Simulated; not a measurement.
**Converging the field response of a BaCeO3 (001), BaO faces film**

Which settings does the induced dipole of a BaCeO3 (001), BaO faces film need, and which can be cut?

Main program and level: unnamed code; plane-wave DFT, PBE, built-in PAW, in the first sound run; inputs show where later runs differ.

## Step 1: Set-up

The cell holds 12 atoms: 3 Ba, 7 O and 2 Ce. Cell: a = 4.440 Å, b = 4.440 Å, c = 26.880 Å, α = 90.0°, β = 90.0°, γ = 90.0°. It derives from BaCeO3 (perovskite BaCeO3). Vacuum lies along c.

As a file:

```cif
data_structure
_symmetry_space_group_name_H-M 'P 1'
_symmetry_Int_Tables_number 1
_cell_length_a 4.4400
_cell_length_b 4.4400
_cell_length_c 26.8800
_cell_angle_alpha 90.000
_cell_angle_beta 90.000
_cell_angle_gamma 90.000
_cell_volume 529.90
loop_
_atom_site_label
_atom_site_type_symbol
_atom_site_fract_x
_atom_site_fract_y
_atom_site_fract_z
_atom_site_occupancy
Ba1 Ba 0.00000 0.00000 0.33482 1
O2 O 0.50000 0.50000 0.33482 1
Ce3 Ce 0.50000 0.50000 0.41741 1
O4 O 0.00000 0.50000 0.41741 1
O5 O 0.50000 0.00000 0.41741 1
Ba6 Ba 0.00000 0.00000 0.50000 1
O7 O 0.50000 0.50000 0.50000 1
Ce8 Ce 0.50000 0.50000 0.58259 1
O9 O 0.00000 0.50000 0.58259 1
O10 O 0.50000 0.00000 0.58259 1
Ba11 Ba 0.00000 0.00000 0.66518 1
O12 O 0.50000 0.50000 0.66518 1
```

## Step 2: Run, setting first choice

The first choice: the default cutoff of 420 eV, a 6×6×1 mesh, 18 Å of vacuum, 0.1 V/Å and a tight threshold. Each later run changes one input against this one; other functionals and files bring their own cutoffs.

Contents of input.yaml:

```yaml
crystal:
  lattice:
    - [4.44, 0.0, 0.0]
    - [0.0, 4.44, 0.0]
    - [0.0, 0.0, 26.88]
  atoms:
    - { symbol: Ba, position: [0.0, 0.0, 0.3348214286] }
    - { symbol: O, position: [0.5, 0.5, 0.3348214286] }
    - { symbol: Ce, position: [0.5, 0.5, 0.4174107143] }
    - { symbol: O, position: [0.0, 0.5, 0.4174107143] }
    - { symbol: O, position: [0.5, 0.0, 0.4174107143] }
    - { symbol: Ba, position: [0.0, 0.0, 0.5] }
    - { symbol: O, position: [0.5, 0.5, 0.5] }
    - { symbol: Ce, position: [0.5, 0.5, 0.5825892857] }
    - { symbol: O, position: [0.0, 0.5, 0.5825892857] }
    - { symbol: O, position: [0.5, 0.0, 0.5825892857] }
    - { symbol: Ba, position: [0.0, 0.0, 0.6651785714] }
    - { symbol: O, position: [0.5, 0.5, 0.6651785714] }
kpoints:
  mp_grid: { grid: [6, 6, 1] }
hamiltonian:
  xc: pbe
scf:
  occupations: { method: fixed }
  convergence: { dr2_threshold: 1.0e-10 }
efield:
  axis: 3
  dipole_correction: true
  ramp_position: 0.97
  ramp_width: 0.06
  amplitude: 0.1
output:
  write_potential: true
  write_density: true
  volumetric_format: npy
```

Launch:

```bash
> dft run input.yaml --threads 4 --pin off --max-ram 6144MiB --backend cpu --events-out ev --progress --plain --runs-dir out
```

Numbers of over 12 decimals in the logs are rounded to 6 here.

What it wrote:

```text
Engine: dft, aarch64-unknown-linux-gnu
Pseudopotentials: kind: paw
Pseudopotential: Ba, paw, valence charge 10, recommended cutoff 420 eV (normal), Ba.paw
Pseudopotential: O, paw, valence charge 6, recommended cutoff 420 eV (normal), O.paw
Pseudopotential: Ce, paw, valence charge 12, recommended cutoff 420 eV (normal), Ce.paw
Functional definition: PBE
  parameter kappa = 0.804
  parameter beta = 0.066725
  exchange = pbe_x(kappa = kappa, mu = beta*pi^2/3)
  correlation = pbe_c(beta = beta)
Crystal: 12 atoms, lattice volume = 529.902 Å³
Basis set: ecut = 420 eV, 10433 PW (Γ)
Bands: 60, of which v1, the nominal top of the filled ones, is band 48 counted from 1 (47 counted from 0)
Symmetry: 8 space group operations
k-points: 10 of 36
Non-local potential: Ba, projectors of the file, l = 0: 3, l = 1: 2, l = 2: 2, l = 3: 2
Non-local potential: O, projectors of the file, l = 0: 2, l = 1: 2, l = 2: 1
Non-local potential: Ce, projectors of the file, l = 0: 3, l = 1: 2, l = 2: 2, l = 3: 3
PAW form: soft (Blöchl's): semilocal exchange-correlation on the pseudo side does not see the compensation charge
PAW one-centre angular grid: Ba, 194 points (default); XC on 64 Gauss nodes
PAW one-centre angular grid: O, 110 points (default); XC on 64 Gauss nodes
PAW one-centre angular grid: Ce, 590 points (default); XC on 64 Gauss nodes
Initial density: superposition of atomic densities (neutral atoms: chi_scale 0, normalization atom, screened)
Initial wavefunctions: pseudopotential atomic-orbital guess
Functional: x = pbe(κ = 0.804, μ = 0.219515), c = pbe(β = 0.066725)
SCF iter   1: F=—  HF=-35008.910344 eV  |F-HF|=—  |Δ(HF+E_count)|=         —  Δρ=1.06e-1  dr2=7.50e1  ethr=3.10e-3  p=0.137 e·Å  D=4.68e-2 V/Å  ΔV_dip=-1.26 eV  dr2_dipole=2.86e-3  V_vac-E_F(+/−)=12.55/11.35 eV  ⟨swp⟩=4.8  Hψ=2217  notcnv=0  defer=58
efield: sawtooth ramp at fractional position 0.9700 (set: `efield.ramp_position`, or a place that a band, a saddle search or an elastic batch's reference lends), width 0.0600; the density the first Hamiltonian is built on has a dipole p = 0.137 e·Å; the dipole correction subtracts the counter field D = 4.68e-2 V/Å, which shifts the + side's vacuum level by -1.26 eV against the − side's; the planar-averaged density in the ramp window peaks in size at 1.1e-6 e/Å³
preconditioner: auto → Resta (q_TF=auto, 2.052 Å⁻¹)  ε∞=2.4  [insulator: Δε(μ)=5.445 eV  Ē_g=12.692 eV  n_scr=80 (ndim 8)  ℏωp=15.0 eV  f_vac=0.496  ε∞_Penn≈2.4  vacuum switching on, ρ_ref=1.2e-2 e/Å³]
SCF iter   2: F=—  HF=-35017.763200 eV  |F-HF|=—  |Δ(HF+E_count)|=    8.85e0  Δρ=4.71e-1  dr2=1.64e3  ethr=3.10e-3  p=0.103 e·Å  D=3.53e-2 V/Å  ΔV_dip=-0.95 eV  dr2_dipole=3.37e0  V_vac-E_F(+/−)=6.65/5.14 eV  ⟨swp⟩=4.1  Hψ=1742  notcnv=0  defer=76  κ⁻¹=1.0e0(r=1)
SCF iter   3: F=—  HF=-34993.169097 eV  |F-HF|=—  |Δ(HF+E_count)|=    2.46e1  Δρ=5.19e-2  dr2=1.38e1  ethr=3.10e-3  p=0.226 e·Å  D=7.71e-2 V/Å  ΔV_dip=-2.07 eV  dr2_dipole=6.07e-2  V_vac-E_F(+/−)=3.14/2.76 eV  ⟨swp⟩=8.5  Hψ=3334  notcnv=0  defer=112  κ⁻¹=7.8e-3(r=2)
SCF iter   4: F=—  HF=-34991.262363 eV  |F-HF|=—  |Δ(HF+E_count)|=    1.91e0  Δρ=3.77e-2  dr2=9.39e0  ethr=3.10e-3  p=0.170 e·Å  D=5.81e-2 V/Å  ΔV_dip=-1.56 eV  dr2_dipole=1.34e-2  V_vac-E_F(+/−)=3.57/2.67 eV  ⟨swp⟩=3.5  Hψ=1640  notcnv=0  defer=92  κ⁻¹=2.9e-4(r=3)
SCF iter   5: F=—  HF=-34990.057330 eV  |F-HF|=—  |Δ(HF+E_count)|=    1.21e0  Δρ=2.54e-2  dr2=5.18e0  ethr=3.10e-3  p=0.172 e·Å  D=5.88e-2 V/Å  ΔV_dip=-1.58 eV  dr2_dipole=1.96e-2  V_vac-E_F(+/−)=2.32/1.44 eV  ⟨swp⟩=4.7  Hψ=1236  notcnv=0  defer=88  κ⁻¹=2.1e-4(r=4)
SCF iter   6: F=—  HF=-34989.584878 eV  |F-HF|=—  |Δ(HF+E_count)|=   4.72e-1  Δρ=2.00e-2  dr2=3.20e0  ethr=3.10e-3  p=0.155 e·Å  D=5.29e-2 V/Å  ΔV_dip=-1.42 eV  dr2_dipole=8.68e-3  V_vac-E_F(+/−)=2.57/1.53 eV  ⟨swp⟩=3.0  Hψ=900  notcnv=0  defer=90  κ⁻¹=4.6e-6(r=5)
SCF iter   7: F=—  HF=-34989.189359 eV  |F-HF|=—  |Δ(HF+E_count)|=   3.96e-1  Δρ=1.42e-2  dr2=1.45e0  ethr=3.10e-3  p=0.142 e·Å  D=4.86e-2 V/Å  ΔV_dip=-1.31 eV  dr2_dipole=4.35e-3  V_vac-E_F(+/−)=3.22/2.07 eV  ⟨swp⟩=3.3  Hψ=953  notcnv=0  defer=93  κ⁻¹=2.4e-6(r=6)
SCF iter   8: F=—  HF=-34989.088430 eV  |F-HF|=—  |Δ(HF+E_count)|=   1.01e-1  Δρ=1.11e-2  dr2=9.14e-1  ethr=1.51e-3  p=0.137 e·Å  D=4.67e-2 V/Å  ΔV_dip=-1.26 eV  dr2_dipole=2.93e-3  V_vac-E_F(+/−)=3.22/2.02 eV  ⟨swp⟩=2.9  Hψ=730  notcnv=0  defer=94  κ⁻¹=2.8e-7(r=7)
SCF iter   9: F=—  HF=-34988.977895 eV  |F-HF|=—  |Δ(HF+E_count)|=   1.11e-1  Δρ=6.39e-3  dr2=3.30e-1  ethr=9.52e-4  p=0.127 e·Å  D=4.32e-2 V/Å  ΔV_dip=-1.16 eV  dr2_dipole=1.08e-3  V_vac-E_F(+/−)=3.34/2.04 eV  ⟨swp⟩=3.3  Hψ=1031  notcnv=0  defer=89  κ⁻¹=2.3e-7(r=8)
SCF iter  10: F=—  HF=-34988.919060 eV  |F-HF|=—  |Δ(HF+E_count)|=   5.88e-2  Δρ=6.03e-4  dr2=1.77e-3  ethr=3.43e-4  p=0.113 e·Å  D=3.87e-2 V/Å  ΔV_dip=-1.04 eV  dr2_dipole=1.05e-5  V_vac-E_F(+/−)=3.61/2.19 eV  ⟨swp⟩=4.7  Hψ=1365  notcnv=0  defer=89  κ⁻¹=1.5e-7(r=8)
[...]
SCF iter  12: F=—  HF=-34988.919247 eV  |F-HF|=—  |Δ(HF+E_count)|=   7.11e-4  Δρ=7.28e-4  dr2=3.65e-3  ethr=1.85e-6  p=0.113 e·Å  D=3.86e-2 V/Å  ΔV_dip=-1.04 eV  dr2_dipole=5.45e-6  V_vac-E_F(+/−)=3.61/2.19 eV  ⟨swp⟩=4.7  Hψ=1426  notcnv=0  defer=98  κ⁻¹=6.9e-5(r=8)
SCF iter  13: F=—  HF=-34988.918727 eV  |F-HF|=—  |Δ(HF+E_count)|=   5.20e-4  Δρ=1.45e-4  dr2=1.30e-4  ethr=1.85e-6  p=0.112 e·Å  D=3.82e-2 V/Å  ΔV_dip=-1.03 eV  dr2_dipole=3.92e-7  V_vac-E_F(+/−)=3.62/2.19 eV  ⟨swp⟩=3.7  Hψ=1192  notcnv=0  defer=91  κ⁻¹=2.3e-5(r=8)
SCF iter  14: F=—  HF=-34988.918704 eV  |F-HF|=—  |Δ(HF+E_count)|=   2.28e-5  Δρ=5.67e-5  dr2=2.13e-5  ethr=1.35e-7  p=0.112 e·Å  D=3.83e-2 V/Å  ΔV_dip=-1.03 eV  dr2_dipole=8.02e-10  V_vac-E_F(+/−)=3.62/2.19 eV  ⟨swp⟩=2.0  Hψ=724  notcnv=0  defer=88  κ⁻¹=8.0e-6(r=8)
SCF iter  15: F=—  HF=-34988.918706 eV  |F-HF|=—  |Δ(HF+E_count)|=   2.17e-6  Δρ=1.38e-5  dr2=7.43e-7  ethr=2.21e-8  p=0.112 e·Å  D=3.83e-2 V/Å  ΔV_dip=-1.03 eV  dr2_dipole=5.42e-10  V_vac-E_F(+/−)=3.62/2.19 eV  ⟨swp⟩=2.4  Hψ=861  notcnv=0  defer=65  κ⁻¹=1.7e-6(r=8)
SCF iter  16: F=—  HF=-34988.918593 eV  |F-HF|=—  |Δ(HF+E_count)|=   1.14e-4  Δρ=8.48e-6  dr2=3.27e-7  ethr=7.74e-10  p=0.112 e·Å  D=3.83e-2 V/Å  ΔV_dip=-1.03 eV  dr2_dipole=2.07e-10  V_vac-E_F(+/−)=3.62/2.19 eV  ⟨swp⟩=2.0  Hψ=974  notcnv=0  defer=62  κ⁻¹=8.9e-7(r=8)
SCF iter  17: F=—  HF=-34988.918593 eV  |F-HF|=—  |Δ(HF+E_count)|=   9.93e-9  Δρ=2.68e-6  dr2=4.24e-8  ethr=3.40e-10  p=0.112 e·Å  D=3.83e-2 V/Å  ΔV_dip=-1.03 eV  dr2_dipole=8.38e-11  V_vac-E_F(+/−)=3.62/2.19 eV  ⟨swp⟩=2.1  Hψ=835  notcnv=0  defer=62  κ⁻¹=1.3e-7(r=8)
SCF iter  18: F=—  HF=-34988.918593 eV  |F-HF|=—  |Δ(HF+E_count)|=   7.76e-9  Δρ=1.81e-6  dr2=1.83e-8  ethr=4.41e-11  p=0.112 e·Å  D=3.83e-2 V/Å  ΔV_dip=-1.03 eV  dr2_dipole=2.26e-12  V_vac-E_F(+/−)=3.62/2.19 eV  ⟨swp⟩=2.1  Hψ=1062  notcnv=0  defer=62  κ⁻¹=9.3e-7(r=8)
SCF iter  19: F=—  HF=-34988.918593 eV  |F-HF|=—  |Δ(HF+E_count)|=  6.77e-10  Δρ=6.41e-7  dr2=1.80e-9  ethr=1.91e-11  p=0.112 e·Å  D=3.83e-2 V/Å  ΔV_dip=-1.03 eV  dr2_dipole=2.82e-13  V_vac-E_F(+/−)=3.62/2.19 eV  ⟨swp⟩=2.0  Hψ=769  notcnv=0  defer=62  κ⁻¹=8.7e-8(r=8)
SCF iter  20: F=—  HF=-34988.918593 eV  |F-HF|=—  |Δ(HF+E_count)|=  7.35e-10  Δρ=3.42e-7  dr2=5.11e-10  ethr=1.87e-12  p=0.112 e·Å  D=3.83e-2 V/Å  ΔV_dip=-1.03 eV  dr2_dipole=3.09e-12  V_vac-E_F(+/−)=3.62/2.19 eV  ⟨swp⟩=2.0  Hψ=771  notcnv=0  defer=62  κ⁻¹=1.6e-7(r=8)
SCF iter  21: F=-34988.918593 eV  HF=-34988.918593 eV  |F-HF|=1.60e-10  |Δ(HF+E_count)|=  3.20e-10  Δρ=1.11e-7  dr2=5.19e-11  ethr=1.00e-12  p=0.112 e·Å  D=3.83e-2 V/Å  ΔV_dip=-1.03 eV  dr2_dipole=1.56e-13  V_vac-E_F(+/−)=3.62/2.19 eV  ⟨swp⟩=18.9  Hψ=4014  notcnv=0
SCF 1 converged in 21 iterations: F = -34988.918593 eV  dr2 = 5.19e-11
  greatest PAW one-centre occupation: 0.989 electrons in one spin orbital (limit 2), on the Ce atom at site 2 (counted from 0), in its partial waves of l = 0
WARN: The output density's exchange-correlation potential varies sharply where the density is thin. Do not read a vacuum level from v_tot or v_xc, or from such a field of the output density. On a cell that repeats whose density bears no net charge and no dipole along the vacuum's axis use v_es (v_loc + v_h of the components); under efield.dipole_correction with no amplitude use v_es + v_field, which holds any externa [...]
SCF converged after 21 iterations
Stability not checked: this state was not tested for a lower state beside it, because the mixer in use, unlike msr1, does not test its closes by its own steps (another_mixer; see scf.mixing.algorithm and scf.lower_state_search)
Free energy (F): -34988.918593 eV
Harris-Foulkes:  -34988.918593 eV  (|F-HF|=1.60e-10)
Internal energy: -34988.918593 eV  (E = F + TS)
E sigma→0 (E₀):  -34988.918593 eV
Fermi energy:    2.037060 eV
Dipole field:    D = 0.038286 V/Å  (p = 0.112116 e·Å, saw-weighted, corrected)
Work function:   not extracted (applied field tilts the vacuum); planar V_es + V_field profile in the machine report
Levels:          The Fermi level and band energies are counted from a zero that moves with the ramp; work functions are not
--- Per-component energies (eV) ---
  E_band       = -769.527605
  E_kinetic    = 2499.887152
  E_local      = -74423.763999  (includes V_loc(G=0)·N_el)
  E_nonlocal   = 379.588045
  E_hartree    = 36313.821258
  E_xc         = -1485.955176
  E_vxc        = -1584.786270  (∫ρ·V_xc dr)
  E_paw        = -27721.380786  (= ΣΔE_a)
  E_vpaw       = -268.104776  (= ΣTr[D̂ρ^β])
  E_aug_tail   = 0.016763  (compensation charges beyond the density's cutoff)
  E_efield     = -0.009065  (sawtooth field / dipole correction)
  E_vefield    = -0.006919  (∫n·V_field dr)
  E_ewald      = 29448.877216
  E_smearing   = -0.000000  (= −TS)
  E_closure    = 0.000000  (closes the sum)
  Σ components = -34988.918593   (vs F -34988.918593, Δ=0.00e0)
--- Band table (eV; the first three rows and the last of 10) ---
  k-point 0: bands = [... 44 lower, 1.9254, 2.0073, 2.0371, 2.0371, 3.6880, 4.1423, 4.4431, 4.5339, ... 8 higher]
  k-point 1: bands = [... 44 lower, 1.5049, 1.8961, 1.9780, 1.9999, 3.8859, 4.3376, 4.4461, 4.5314, ... 8 higher]
  k-point 2: bands = [... 44 lower, 1.5086, 1.8524, 1.9282, 1.9442, 4.4099, 4.4428, 4.5290, 4.6491, ... 8 higher]
  k-point 9: bands = [... 44 lower, 1.5845, 1.6458, 1.6458, 1.9361, 4.4396, 4.5297, 4.5498, 4.5652, ... 8 higher]
```

It took 18 s on 4 threads of Arm Neoverse V2, shared host; peak memory 1.1 GiB.

Reading the cycles: dr2 is the Hartree energy of the density residual (eV), the measure of convergence; HF is the Harris–Foulkes estimate of the energy, which meets the free energy F at convergence.

Numbers from this step:

```
gap on the k-mesh                       : 1.651 eV
dipole along the normal                 : 0.1121 e·Å
equivalent conductor thickness p/(ε₀AE) : 10.29 Å
```

Running mean over 4.44 Å of the planar mean, with the applied field; the ramp of the sawtooth is left out. The electron's electrostatic potential energy less the highest filled level by z:

| z (Å) | electron's electrostatic potential energy less the highest filled level (eV) |
| --- | --- |
| 3.5 | 2.45 |
| 4.0 | 2.50 |
| 4.5 | 2.54 |
| 5.0 | 2.57 |
| 5.5 | 2.56 |
| 6.0 | 2.35 |
| 6.5 | 1.62 |
| 7.0 | 0.485 |
| 7.5 | -0.319 |
| 8.0 | -0.648 |
| 8.5 | -1.14 |
| 9.0 | -2.46 |
| 9.5 | -3.76 |
| 10.0 | -4.20 |
| 10.5 | -4.24 |
| 11.0 | -4.21 |
| 11.5 | -4.18 |
| 12.0 | -4.16 |
| 12.5 | -4.14 |
| 13.0 | -4.13 |
| 13.5 | -4.12 |
| 14.0 | -4.11 |
| 14.5 | -4.11 |
| 15.0 | -4.11 |
| 15.5 | -4.12 |
| 16.0 | -4.13 |
| 16.5 | -4.14 |
| 17.0 | -4.03 |
| 17.5 | -3.38 |
| 18.0 | -1.93 |
| 18.5 | -0.761 |
| 19.0 | -0.341 |
| 19.5 | 0.114 |
| 20.0 | 1.11 |
| 20.5 | 2.28 |
| 21.0 | 2.94 |
| 21.5 | 3.16 |
| 22.0 | 3.26 |
| 22.5 | 3.32 |
| 23.0 | 3.37 |
| 23.5 | 3.43 |

The dipole corresponds to a conductor 10.291 Å thick.

## Step 3: Single point, box 26.9 Å

input.yaml, as its differences from that of step 2:

```diff
@@ -31,2 +31,4 @@
   amplitude: 0.1
+basis:
+  ecutwfc: "250 eV"
 output:
```

What it wrote:

```text
Warning: basis.ecutwfc = 250 eV is below the records' recommended 420 eV, and the density's cutoff is lower with it unless basis.ecutrho_ratio is high enough to keep the records' density cutoff: compare with a run at a higher cutoff
[...]
Crystal: 12 atoms, lattice volume = 529.902 Å³
Basis set: ecut = 250 eV, 4729 PW (Γ)
[...]
k-point 0: bands = [... 44 lower, 1.8812, 1.9766, 2.0161, 2.0161, 3.6404, 4.0993, 4.3757, 4.4808, ... 8 higher]
  k-point 1: bands = [... 44 lower, 1.4667, 1.8502, 1.9446, 1.9614, 3.8375, 4.2937, 4.3741, 4.4616, ... 8 higher]
  k-point 2: bands = [... 44 lower, 1.5288, 1.8112, 1.8913, 1.8979, 4.3631, 4.3720, 4.4618, 4.5689, ... 8 higher]
  k-point 9: bands = [... 44 lower, 1.6072, 1.6382, 1.6382, 1.8997, 4.3695, 4.4710, 4.4760, 4.4951, ... 8 higher]
[key lines of the parts left out:]
SCF converged after 21 iterations
Free energy (F): -34975.206873 eV
Fermi energy:    2.016093 eV
Dipole field:    D = 0.038485 V/Å  (p = 0.112701 e·Å, saw-weighted, corrected)
```

Elapsed: 7.1 s, on 4 threads; peak memory 0.68 GiB.

The dipole corresponds to a conductor 10.345 Å thick, +0.52 % from the first choice, at 0.41 times its CPU time.

## Step 4: Run, box 26.9 Å

input.yaml, as its differences from that of step 3:

```diff
@@ -32,3 +32,3 @@
 basis:
-  ecutwfc: "250 eV"
+  ecutwfc: "330 eV"
 output:
```

What it wrote:

```text
[...]
Crystal: 12 atoms, lattice volume = 529.902 Å³
Basis set: ecut = 330 eV, 7271 PW (Γ)
Bands: 60, of which v1, the nominal top of the filled ones, is band 48 counted from 1 (47 counted from 0)
Symmetry: 8 space group operations
k-points: 10 of 36
[...]
k-point 0: bands = [... 44 lower, 1.9234, 2.0052, 2.0361, 2.0361, 3.6791, 4.1351, 4.4424, 4.5332, ... 8 higher]
  k-point 1: bands = [... 44 lower, 1.5053, 1.8951, 1.9763, 2.0000, 3.8772, 4.3307, 4.4454, 4.5308, ... 8 higher]
  k-point 2: bands = [... 44 lower, 1.5052, 1.8516, 1.9271, 1.9434, 4.4025, 4.4419, 4.5282, 4.6490, ... 8 higher]
  k-point 9: bands = [... 44 lower, 1.5809, 1.6417, 1.6417, 1.9338, 4.4390, 4.5289, 4.5494, 4.5650, ... 8 higher]
[key lines of the parts left out:]
SCF converged after 21 iterations
Free energy (F): -34987.684602 eV
Fermi energy:    2.036149 eV
Dipole field:    D = 0.038301 V/Å  (p = 0.112163 e·Å, saw-weighted, corrected)
```

Elapsed: 18 s, on 4 threads; peak memory 0.84 GiB.

The dipole corresponds to a conductor 10.295 Å thick, +0.04 % from the first choice, at 0.83 times its CPU time.

## Step 5: Single point, box 26.9 Å (run 2)

input.yaml, as its differences from that of step 4:

```diff
@@ -32,3 +32,3 @@
 basis:
-  ecutwfc: "330 eV"
+  ecutwfc: "600 eV"
 output:
```

What it wrote:

```text
[...]
Crystal: 12 atoms, lattice volume = 529.902 Å³
Basis set: ecut = 600 eV, 17683 PW (Γ)
Bands: 60, of which v1, the nominal top of the filled ones, is band 48 counted from 1 (47 counted from 0)
Symmetry: 8 space group operations
k-points: 10 of 36
[...]
k-point 0: bands = [... 44 lower, 1.9260, 2.0077, 2.0377, 2.0377, 3.6894, 4.1430, 4.4426, 4.5334, ... 8 higher]
  k-point 1: bands = [... 44 lower, 1.5052, 1.8966, 1.9783, 2.0005, 3.8872, 4.3384, 4.4456, 4.5309, ... 8 higher]
  k-point 2: bands = [... 44 lower, 1.5087, 1.8528, 1.9285, 1.9447, 4.4110, 4.4423, 4.5286, 4.6486, ... 8 higher]
  k-point 9: bands = [... 44 lower, 1.5847, 1.6460, 1.6460, 1.9363, 4.4391, 4.5292, 4.5494, 4.5647, ... 8 higher]
[key lines of the parts left out:]
SCF converged after 21 iterations
Free energy (F): -34988.961617 eV
Fermi energy:    2.037748 eV
Dipole field:    D = 0.038283 V/Å  (p = 0.112108 e·Å, saw-weighted, corrected)
```

Run time: 30 s. Hardware: 4 threads; peak memory 1.7 GiB; 2 min of CPU time.

The dipole corresponds to a conductor 10.290 Å thick, -0.01 % from the first choice, at 1.8 times its CPU time.

## Step 6: Single point, box 26.9 Å (run 3)

input.yaml, as its differences from that of step 5:

```diff
@@ -19,3 +19,3 @@
 kpoints:
-  mp_grid: { grid: [6, 6, 1] }
+  mp_grid: { grid: [1, 1, 1] }
 hamiltonian:
@@ -31,4 +31,2 @@
   amplitude: 0.1
-basis:
-  ecutwfc: "600 eV"
 output:
```

What it wrote:

```text
[...]
Crystal: 12 atoms, lattice volume = 529.902 Å³
Basis set: ecut = 420 eV, 10433 PW (Γ)
Bands: 60, of which v1, the nominal top of the filled ones, is band 48 counted from 1 (47 counted from 0)
Symmetry: 8 space group operations
k-points: 1
[...]
Internal energy: -34976.994596 eV  (E = F + TS)
E sigma→0 (E₀):  -34976.994596 eV
Fermi energy:    2.133857 eV
Dipole field:    D = 0.045525 V/Å  (p = 0.133318 e·Å, saw-weighted, corrected)
Work function:   not extracted (applied field tilts the vacuum); planar V_es + V_field profile in the machine report
[...]
--- Band table (eV) ---
  k-point 0: bands = [... 44 lower, 1.8874, 1.9873, 1.9873, 2.1339, 3.6996, 4.0363, 5.0210, 5.0217, ... 8 higher]
[key lines of the parts left out:]
SCF converged after 26 iterations
Free energy (F): -34976.994596 eV
```

Run time: 2.2 s. Hardware: 4 threads; peak memory 0.48 GiB; 7.2 s of CPU time.

The dipole corresponds to a conductor 12.237 Å thick, +18.91 % from the first choice, at 0.11 times its CPU time.

## Step 7: Single point, box 26.9 Å (run 4)

input.yaml, as its differences from that of step 6:

```diff
@@ -19,3 +19,3 @@
 kpoints:
-  mp_grid: { grid: [1, 1, 1] }
+  mp_grid: { grid: [2, 2, 1] }
 hamiltonian:
```

What it wrote:

```text
[...]
Crystal: 12 atoms, lattice volume = 529.902 Å³
Basis set: ecut = 420 eV, 10433 PW (Γ)
Bands: 60, of which v1, the nominal top of the filled ones, is band 48 counted from 1 (47 counted from 0)
Symmetry: 8 space group operations
k-points: 3 of 4
[...]
Work function:   not extracted (applied field tilts the vacuum); planar V_es + V_field profile in the machine report
[...]
--- Band table (eV) ---
  k-point 0: bands = [... 44 lower, 1.9045, 2.0163, 2.0163, 2.0349, 3.6974, 4.1500, 4.5589, 4.6510, ... 8 higher]
  k-point 1: bands = [... 44 lower, 1.5662, 1.8168, 1.9048, 1.9456, 4.5535, 4.6452, 4.7449, 4.7566, ... 8 higher]
  k-point 2: bands = [... 44 lower, 1.5283, 1.6490, 1.6490, 1.9766, 4.5560, 4.6471, 4.6801, 4.6957, ... 8 higher]
[key lines of the parts left out:]
SCF converged after 22 iterations
Free energy (F): -34988.836268 eV
Fermi energy:    2.034903 eV
Dipole field:    D = 0.038636 V/Å  (p = 0.113142 e·Å, saw-weighted, corrected)
```

Elapsed: 3.6 s, on 4 threads; peak memory 0.84 GiB.

The dipole corresponds to a conductor 10.385 Å thick, +0.91 % from the first choice, at 0.20 times its CPU time.

[end of part 1 of 3]

[Logs are printed without paths, hosts, clocks, repeated set-up lines and the standing remarks that a program may print on its own settings, such as how far it seeks lower states.]

[Hosts, paths, dates, database ids (printed as entryN), source tags and the programs' standing remarks are cut or masked in the printed files.]

[Maps of the electrostatic potential energy from the program leave out the sawtooth potential of an applied field or a dipole correction, so their vacuum need not be flat; planar profiles and work functions include it.]
